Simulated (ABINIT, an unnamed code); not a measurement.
The system is HfO2, space group P-3m1.

```xyz
3
Lattice="3.1770 0.0000 0.0000 -1.5885 2.7514 0.0000 0.0000 0.0000 4.5582" Properties=species:S:1:pos:R:3 pbc="T T T"
Hf    0.0000    0.0000    0.0000
O     0.0000    1.8342    0.9440
O     1.5885    0.9171    3.6142
```

Computed with the unnamed code: DFT LDA, scalar-relativistic, plane waves, PseudoDojo norm-conserving pseudopotentials. Settings: cutoff 979.61 eV, 9×9×4 k-mesh, fixed occupations, PAW set nc.

The structure was built from a prototype and need not be the compound's stable phase.

Question: What does the calculation give for the static dielectric tensor (ions relaxed, fixed cell)?

With one main axis (trigonal system), two principal values must be equal and the third, along that axis, is free. Polar modes add to the electronic screening, so the static value lies above ε∞ (4.06 on average), here by 12.80. The principal values of the static dielectric tensor (ions relaxed, fixed cell) are 4.13, 23.21 and 23.21.

Static dielectric tensor (ions relaxed, fixed cell):

```
23.21  0.00  0.00
 0.00 23.21  0.00
 0.00  0.00  4.13
```

The run (unnamed code, DFPT phonons, LDA, HfO2, 3 atoms, k-mesh 9×9×4, cutoff 979.6 eV) took 28 s on 8 threads of Arm Neoverse V1, shared host.

[Host names and launcher messages were left out of these logs when they were recorded.]

[Logs are printed without paths, hosts, clocks, repeated set-up lines and the standing remarks that a program may print on its own settings, such as how far it seeks lower states.]

[Hosts, paths, dates, database ids (printed as entryN), source tags and the programs' standing remarks are cut or masked in the printed files.]
